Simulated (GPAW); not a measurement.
# A Ag chain with two P atoms in line: transmission at several levels

How well does a Ag chain with two P atoms in line conduct at low bias, and how far do basis and functional move the answer?

Calculated with GPAW 26.7.0; GPAW LCAO, PAW setups; Landauer transmission from Green's functions with principal layers (ASE), zero bias.

## 1. The starting structure

The cell holds 14 atoms: 12 Ag and 2 P. Cell: a = 9.000 Å, b = 9.000 Å, c = 35.953 Å, α = 90.0°, β = 90.0°, γ = 90.0°. Regions: left lead, 6 atoms (6 Ag); channel, 2 atoms (2 P); right lead, 6 atoms (6 Ag). Vacuum lies along a and b. The structure is stacked along c, and the current runs across the ab planes.

## 2. GPAW, dzp

The script solves lead and junction separately, takes H and S in the orbital basis, and joins semi-infinite leads through their self-energies; the dzp basis is the working standard.

run.py

```python
import json
import numpy as np
from ase import Atoms
from ase.transport.calculators import TransportCalculator
from gpaw import GPAW, FermiDirac
from gpaw.lcao.tools import get_lcao_hamiltonian
from scipy.linalg import eigh

# The junction with lead layers at both ends, along the third cell vector
device = Atoms(
    ['Ag', 'Ag', 'Ag', 'Ag', 'Ag', 'Ag', 'P', 'P', 'Ag', 'Ag', 'Ag', 'Ag', 'Ag', 'Ag'],
    positions=[
        [4.50000, 4.50000, 1.33000],
        [4.50000, 4.50000, 3.99000],
        [4.50000, 4.50000, 6.65000],
        [4.50000, 4.50000, 9.31000],
        [4.50000, 4.50000, 11.97000],
        [4.50000, 4.50000, 14.63000],
        [4.50000, 4.50000, 16.95660],
        [4.50000, 4.50000, 18.99660],
        [4.50000, 4.50000, 21.32320],
        [4.50000, 4.50000, 23.98320],
        [4.50000, 4.50000, 26.64320],
        [4.50000, 4.50000, 29.30320],
        [4.50000, 4.50000, 31.96320],
        [4.50000, 4.50000, 34.62320]],
    cell=[[9.0, 0.0, 0.0], [0.0, 9.0, 0.0], [0.0, 0.0, 35.9532]],
    pbc=True)

# One principal layer of the lead: the first 4 atoms of the device
lead = Atoms(
    ['Ag', 'Ag', 'Ag', 'Ag'],
    positions=[
        [4.50000, 4.50000, 1.33000],
        [4.50000, 4.50000, 3.99000],
        [4.50000, 4.50000, 6.65000],
        [4.50000, 4.50000, 9.31000]],
    cell=[[9.0, 0.0, 0.0], [0.0, 9.0, 0.0], [0.0, 0.0, 10.64]],
    pbc=True)

settings = dict(mode='lcao', basis='dzp', xc='PBE', h=0.2,
                occupations=FermiDirac(0.1), maxiter=250,
                mixer=dict(beta=0.1, nmaxold=8, weight=100.0),
                convergence=dict(density=0.0001))
energies = np.arange(-3, 3 + 1e-9, 0.075)
eta = 0.0001
n1, n2 = 1, 1
# k and -k transmit alike, so half of the mesh across the current serves
mesh = [(i, j) for i in range(n1) for j in range(n2) if (i, j) <= (-i % n1, -j % n2)]
weights = np.array([1 if (i, j) == (-i % n1, -j % n2) else 2 for i, j in mesh]) / (n1 * n2)

# [... helper functions left out ...]
fermi_lead = ground_state(lead, (1, 1, 11), 'lead.txt')
fermi_device = ground_state(device, (1, 1, 2), 'device.txt')
# [... loop over the mesh left out, but for ...]
        # Shift the lead onto the potential of the device's first layer
        shift = ((H[:, 0, 0] - H0[:, 0, 0]) / S0[0, 0]).real.mean()
# [...]
kT = 8.617333e-5 * 500
bias = [0.1, 0.2, 0.5, 1.0, 1.5, 2.0]
# [... integrals and printing left out ...]
```

Launch:

```console
$ OMP_NUM_THREADS=1 OPENBLAS_NUM_THREADS=1 python run.py
```

Log:

```text
basis functions: device 350, principal layer 108
Fermi level: lead -3.7843 eV, device -3.6172 eV; lead shifted by -0.0026 eV
largest coupling past the next layer 3.56e-05 eV, largest misfit of the first layer 0.174 eV
  E-E_F (eV)   T (one spin)  [channel counts left out]
    -3.000    9.2541e-01
    -2.925    1.0371e+00
    -2.850    9.3482e-01
    -2.775    7.0123e-01
    -2.700    6.2947e-01
    -2.625    1.0152e+00
    -2.550    1.8931e+00
    -2.475    1.9683e+00
    -2.400    1.5053e+00
    -2.325    1.0327e+00
    -2.250    6.3206e-01
    -2.175    3.5856e-01
    -2.100    1.9925e-01
    -2.025    1.0857e-01
    -1.950    5.4505e-02
    -1.875    2.2163e-02
[...]
2.475    6.3623e-01
     2.550    6.5510e-01
     2.625    6.7477e-01
     2.700    6.9513e-01
     2.775    7.1603e-01
     2.850    7.3735e-01
     2.925    7.5893e-01
     3.000    7.8066e-01
conductance at 500 K: 0.42047 G0 a cell; thermopower 2.643 uV/K
current from the zero-bias T(E) at 0.1 V: 3.2556 uA
current from the zero-bias T(E) at 0.2 V: 6.4979 uA
current from the zero-bias T(E) at 0.5 V: 16.027 uA
current from the zero-bias T(E) at 1.0 V: 30.844 uA
current from the zero-bias T(E) at 1.5 V: 44.48 uA
current from the zero-bias T(E) at 2.0 V: 57.72 uA
```

Wall time 81 s (1 thread of Arm Neoverse V1, shared host); peak memory 1.3 GiB.

Numbers from this step:

- conductance: 0.4205 G₀
- thermopower: 2.643 μV/K
- largest coupling past the next principal layer: 3.56e-5 eV
- largest misfit of the first principal layer: 0.1740 eV
- shift that aligns the lead: -0.002582 eV
- basis functions of the junction: 350
- basis functions of a principal layer: 108
- transmission at the Fermi level (one spin): 0.4230

One spin. Table of transmission, zone mean by energy, zero at the Fermi level:

```tsv
energy (eV)	transmission, zone mean
-3.00	0.925
-2.92	1.04
-2.77	0.701
-2.55	1.89
-2.48	1.97
-2.40	1.51
-2.17	0.359
-1.95	0.0545
-1.73	1.8e-8
-1.57	2.6e-10
-1.35	3.0e-10
-1.12	3.3e-10
-1.05	0.510
-0.90	0.323
-0.75	0.337
-0.53	0.371
-0.30	0.414
-0.07	0.429
0.00	0.423
0.07	0.413
0.30	0.375
0.53	0.349
0.75	0.348
0.90	0.360
1.12	0.391
1.35	0.430
1.57	0.468
1.73	0.493
1.95	0.529
2.17	0.570
2.40	0.618
2.55	0.655
2.77	0.716
3.00	0.781
```

Not self-consistent under bias; the bias window is split evenly. The current through one cell, from the zero-bias transmission by bias:

```tsv
bias (V)	current through one cell, from the zero-bias transmission (μA)
0.100	3.26
0.200	6.50
0.500	16.0
1.000	30.8
1.500	44.5
2.000	57.7
```

The transmission of the three most open eigenchannels by energy, zero at the Fermi level:

```tsv
energy (eV)	channel 1	channel 2	channel 3
-3.00	0.896	0.0147	0.0147
-2.77	0.580	0.0609	0.0609
-2.55	0.894	0.894	0.106
-2.40	0.737	0.737	0.0306
-2.17	0.178	0.178	0.00291
-1.95	0.0272	0.0272	1.1e-4
-1.73	1.8e-8	2.3e-10	3.0e-12
-1.57	2.6e-10	0	0
-1.35	2.9e-10	0	0
-1.12	2.0e-10	1.3e-10	0
-0.90	0.323	1.6e-10	0
-0.75	0.337	2.1e-10	0
-0.53	0.371	2.4e-10	0
-0.30	0.414	2.5e-10	0
-0.07	0.429	2.6e-10	0
0.00	0.423	2.6e-10	0
0.07	0.413	2.6e-10	0
0.30	0.375	2.7e-10	0
0.53	0.349	2.7e-10	0
0.75	0.348	2.8e-10	0
0.90	0.360	2.8e-10	0
1.12	0.391	2.8e-10	0
1.35	0.430	2.8e-10	0
1.57	0.468	2.8e-10	0
1.73	0.493	2.7e-10	0
1.95	0.529	2.6e-10	0
2.17	0.570	2.4e-10	0
2.40	0.618	2.1e-10	0
2.55	0.655	1.8e-10	0
2.77	0.716	1.4e-10	0
3.00	0.781	1.1e-9	1.1e-9
```

Couplings past the next layer reach 3.6e-5 eV, small enough to drop; the matrix elements of the cell's first layer differ from the bulk lead's by up to 0.17 eV. That layer keeps its own values in the calculation, and only beyond it is the lead taken as perfect. The Fermi levels of lead and junction count from different zeros of potential, one for each periodic cell; with both set to zero, the small remaining shift is what aligns them. By hand: G = 0.4205 × 77.48 μS = 32.6 μS, a resistance of 30.7 kΩ; at 0.1 V a linear junction would pass 3.26 μA, and the integral over the bias window gives 3.26 μA. Mott's formula, S = -(π²/3)(k_B²T/e) d ln T/dE, has the prefactor 12.2 μV/K·eV at 500 K; T = 0.4285 at -0.075 eV and 0.4133 at 0.075 eV give a slope of -0.241 per eV and S = 2.95 μV/K, beside 2.64 μV/K from the thermal integral, which interpolates the same grid.

## 3. Single-zeta polarised basis

The second zeta is dropped, the polarisation orbitals stay.

run.py: that of step 2 with these lines changed.

```diff
@@ -40,3 +40,3 @@
 
-settings = dict(mode='lcao', basis='dzp', xc='PBE', h=0.2,
+settings = dict(mode='lcao', basis='szp(dzp)', xc='PBE', h=0.2,
                 occupations=FermiDirac(0.1), maxiter=250,
```

Log:

```text
basis functions: device 198, principal layer 60
Fermi level: lead -3.7331 eV, device -3.6320 eV; lead shifted by 0.0001 eV
largest coupling past the next layer 3.56e-05 eV, largest misfit of the first layer 0.190 eV
  E-E_F (eV)   T (one spin)  [channel counts left out]
    -3.000    1.0085e+00
    -2.925    7.5020e-01
    -2.850    4.2544e-01
    -2.775    2.7185e-01
    -2.700    3.0934e-01
    -2.625    9.0180e-01
    -2.550    2.0104e+00
    -2.475    1.2001e+00
    -2.400    7.9564e-01
    -2.325    5.8933e-01
    -2.250    4.1901e-01
    -2.175    2.7523e-01
    -2.100    1.7179e-01
    -2.025    1.0332e-01
    -1.950    5.8315e-02
    -1.875    2.9577e-02
[...]
2.475    6.4377e-01
     2.550    6.6175e-01
     2.625    6.8052e-01
     2.700    6.9999e-01
     2.775    7.2002e-01
     2.850    7.4048e-01
     2.925    7.6124e-01
     3.000    7.8216e-01
conductance at 500 K: 0.42509 G0 a cell; thermopower 3.091 uV/K
current from the zero-bias T(E) at 0.1 V: 3.2915 uA
current from the zero-bias T(E) at 0.2 V: 6.5703 uA
current from the zero-bias T(E) at 0.5 V: 16.214 uA
current from the zero-bias T(E) at 1.0 V: 31.174 uA
current from the zero-bias T(E) at 1.5 V: 44.65 uA
current from the zero-bias T(E) at 2.0 V: 56.748 uA
```

The job ended after 58 s (1 thread; peak memory 1.3 GiB).

This step gave:

```yaml
conductance: 0.4251 G₀
thermopower: 3.091 μV/K
largest_misfit_of_the_first_principal_layer: 0.1900 eV
shift_that_aligns_the_lead: 5.44e-5 eV
basis_functions_of_the_junction: 198
basis_functions_of_a_principal_layer: 60
transmission_at_the_fermi_level_one_spin: 0.4275
```

One spin. Table of transmission, zone mean by energy, zero at the Fermi level:

energy (eV), transmission, zone mean and a bar:
```
  -3.0000       1.01 ###############
  -2.7750       0.27 ####
  -2.5500       2.01 ##############################
  -2.4750       1.20 ##################
  -2.2500       0.42 ######
  -2.0250       0.10 ##
  -1.7250       0.00 
  -1.5000       0.00 
  -1.2750       0.00 
  -0.9750       0.24 ####
  -0.7500       0.31 #####
  -0.5250       0.37 ######
  -0.2250       0.43 ######
   0.0000       0.43 ######
   0.2250       0.39 ######
   0.5250       0.35 #####
   0.7500       0.35 #####
   0.9750       0.37 ######
   1.2750       0.42 ######
   1.5000       0.47 #######
   1.7250       0.50 ########
   2.0250       0.55 ########
   2.2500       0.60 #########
   2.4750       0.64 ##########
   2.7750       0.72 ###########
   3.0000       0.78 ############
```

Not self-consistent under bias; the bias window is split evenly. Table of current through one cell, from the zero-bias transmission by bias:

```tsv
bias (V)	current through one cell, from the zero-bias transmission (μA)
0.100	3.29
0.200	6.57
0.500	16.2
1.000	31.2
1.500	44.7
2.000	56.7
```

Transmission of the three most open eigenchannels against energy, zero at the Fermi level:

```tsv
energy (eV)	channel 1	channel 2	channel 3
-3.0000	0.992	0.00806	0.00806
-2.7750	0.201	0.0355	0.0355
-2.4750	0.589	0.589	0.0214
-2.2500	0.208	0.208	0.00307
-2.0250	0.0516	0.0516	2.0e-4
-1.7250	5.8e-6	9.2e-11	9.2e-11
-1.5000	9.2e-11	0	0
-1.2750	9.4e-11	0	0
-0.9750	0.238	5.7e-11	0
-0.7500	0.314	8.0e-11	0
-0.5250	0.371	8.3e-11	0
-0.2250	0.432	8.4e-11	0
0.0000	0.427	8.4e-11	0
0.2250	0.390	8.4e-11	0
0.5250	0.351	8.2e-11	0
0.7500	0.351	8.1e-11	0
0.9750	0.373	7.8e-11	0
1.2750	0.424	7.3e-11	0
1.5000	0.466	6.8e-11	0
1.7250	0.505	6.2e-11	0
2.0250	0.554	5.1e-11	0
2.2500	0.595	4.0e-11	0
2.4750	0.644	2.8e-11	0
2.7750	0.720	1.1e-11	0
3.0000	0.782	8.7e-11	8.7e-11
```

The conductance, 0.425 G₀, lies 1.1 % above that of the dzp run.

## 4. Minimal basis

The minimal basis is the cheapest rung: no second zeta and no polarisation.

run.py: that of step 3 with these lines changed.

```diff
@@ -40,3 +40,3 @@
 
-settings = dict(mode='lcao', basis='szp(dzp)', xc='PBE', h=0.2,
+settings = dict(mode='lcao', basis='sz(dzp)', xc='PBE', h=0.2,
                 occupations=FermiDirac(0.1), maxiter=250,
```

Log:

```text
basis functions: device 152, principal layer 48
Fermi level: lead -3.7330 eV, device -3.6350 eV; lead shifted by -0.0001 eV
largest coupling past the next layer 3.59e-05 eV, largest misfit of the first layer 0.109 eV
  E-E_F (eV)   T (one spin)  [channel counts left out]
    -3.000    8.7675e-01
    -2.925    1.0610e+00
    -2.850    1.2129e+00
[...]
2.925    5.7694e-01
     3.000    5.8756e-01
conductance at 500 K: 0.41341 G0 a cell; thermopower 3.29 uV/K
current from the zero-bias T(E) at 0.1 V: 3.2012 uA
current from the zero-bias T(E) at 0.2 V: 6.3911 uA
current from the zero-bias T(E) at 0.5 V: 15.782 uA
current from the zero-bias T(E) at 1.0 V: 30.279 uA
current from the zero-bias T(E) at 1.5 V: 42.927 uA
current from the zero-bias T(E) at 2.0 V: 53.508 uA
```

Run time: 43 s. Hardware: 1 thread; peak memory 1.2 GiB.

This step gave:

| Quantity | Value |
| --- | --- |
| conductance | 0.4134 G₀ |
| thermopower | 3.290 μV/K |
| largest coupling past the next principal layer | 3.59e-5 eV |
| largest misfit of the first principal layer | 0.1090 eV |
| shift that aligns the lead | -5.66e-5 eV |
| basis functions of the junction | 152 |
| basis functions of a principal layer | 48 |
| transmission at the Fermi level (one spin) | 0.4155 |

The conductance, 0.413 G₀, lies 1.7 % below that of the dzp run.

## 5. LDA in the dzp basis: xc = "LDA"

Back in the dzp basis, the functional changes from PBE to LDA, to set the spread between functionals beside that between bases.

run.py: that of step 4 with these lines changed.

```diff
@@ -40,3 +40,3 @@
 
-settings = dict(mode='lcao', basis='sz(dzp)', xc='PBE', h=0.2,
+settings = dict(mode='lcao', basis='dzp', xc='LDA', h=0.2,
                 occupations=FermiDirac(0.1), maxiter=250,
```

Log:

```text
basis functions: device 350, principal layer 108
Fermi level: lead -4.1931 eV, device -3.9909 eV; lead shifted by 0.0009 eV
largest coupling past the next layer 3.39e-05 eV, largest misfit of the first layer 0.177 eV
  E-E_F (eV)   T (one spin)  [channel counts left out]
    -3.000    8.8045e-01
    -2.925    1.0198e+00
    -2.850    1.0045e+00
[...]
2.925    7.9106e-01
     3.000    8.1389e-01
conductance at 500 K: 0.45546 G0 a cell; thermopower 3.247 uV/K
current from the zero-bias T(E) at 0.1 V: 3.5265 uA
current from the zero-bias T(E) at 0.2 V: 7.0389 uA
current from the zero-bias T(E) at 0.5 V: 17.366 uA
current from the zero-bias T(E) at 1.0 V: 33.48 uA
current from the zero-bias T(E) at 1.5 V: 48.494 uA
current from the zero-bias T(E) at 2.0 V: 62.247 uA
```

Run time: 76 s. Hardware: 1 thread; peak memory 1.3 GiB.

This step gave:

* conductance: 0.4555 G₀
* thermopower: 3.247 μV/K
* largest coupling past the next principal layer: 3.39e-5 eV
* largest misfit of the first principal layer: 0.1769 eV
* shift that aligns the lead: 8.73e-4 eV
* basis functions of the junction: 350
* basis functions of a principal layer: 108
* transmission at the Fermi level (one spin): 0.4581

The conductance, 0.455 G₀, lies 8.3 % above that of the dzp run.

## 6. All levels side by side

Times are for 1 thread of Arm Neoverse V1, shared host. The runs compared:

```tsv
no.	run	conductance (G₀)	time	memory (GiB)
1	dzp	0.4205	81 s	1.3
2	szp	0.4251	58 s	1.3
3	sz	0.4134	43 s	1.2
4	dzp LDA	0.4555	76 s	1.3
```

## 7. The levels side by side

The curves are compared point by point over the common energies.

This step: comparison of transmission and cost over codes and levels (GPAW 26.7.0).

Ladder, by row:

```tsv
step	code	T at the Fermi level (sum over the listed spins)	conductance (G0)	r.m.s. T(E) from the first	wall time (s)	peak memory (GiB)	threads
dzp	GPAW	0.423	0.4205	0	81.01	1.31	1
szp	GPAW	0.4275	0.4251	0.1626	57.6	1.26	1
sz	GPAW	0.4155	0.4134	0.3464	43.42	1.21	1
dzp-LDA	GPAW	0.4581	0.4555	0.1037	76.09	1.31	1
```

Transmission, zone mean, sum over the listed spins against energy, zero at the Fermi level:

```tsv
energy (eV)	dzp	szp	sz	dzp-LDA
-3.0000	0.925	1.01	0.877	0.880
-2.9250	1.04	0.750	1.06	1.02
-2.7750	0.701	0.272	1.29	0.767
-2.7000	0.629	0.309	2.04	0.561
-2.5500	1.89	2.01	0.640	1.32
-2.4750	1.97	1.20	0.370	2.05
-2.2500	0.632	0.419	0.272	0.731
-2.0250	0.109	0.103	0.241	0.181
-1.7250	1.8e-8	5.8e-6	0.0549	0.0122
-1.5000	2.7e-10	9.2e-11	5.7e-5	5.6e-7
-1.2750	3.1e-10	9.4e-11	2.3e-13	2.8e-10
-1.0500	0.510	0.163	0.0446	4.9e-6
-0.9750	0.323	0.238	0.156	0.412
-0.7500	0.337	0.314	0.273	0.391
-0.5250	0.371	0.371	0.350	0.416
-0.2250	0.424	0.432	0.423	0.464
0.0000	0.423	0.427	0.415	0.458
0.2250	0.388	0.390	0.379	0.415
0.5250	0.349	0.351	0.340	0.371
0.7500	0.348	0.351	0.336	0.370
0.9750	0.369	0.373	0.350	0.391
1.2750	0.416	0.424	0.387	0.439
1.5000	0.455	0.466	0.417	0.478
1.7250	0.493	0.505	0.443	0.514
2.0250	0.542	0.554	0.471	0.564
2.2500	0.585	0.595	0.491	0.609
2.4750	0.636	0.644	0.516	0.662
2.7750	0.716	0.720	0.555	0.746
3.0000	0.781	0.782	0.588	0.814
```

(Part 1 of 2 ends here.)

[Logs are printed without paths, hosts, clocks, repeated set-up lines and the standing remarks that a program may print on its own settings, such as how far it seeks lower states.]

[Hosts, paths, dates, database ids (printed as entryN), source tags and the programs' standing remarks are cut or masked in the printed files.]
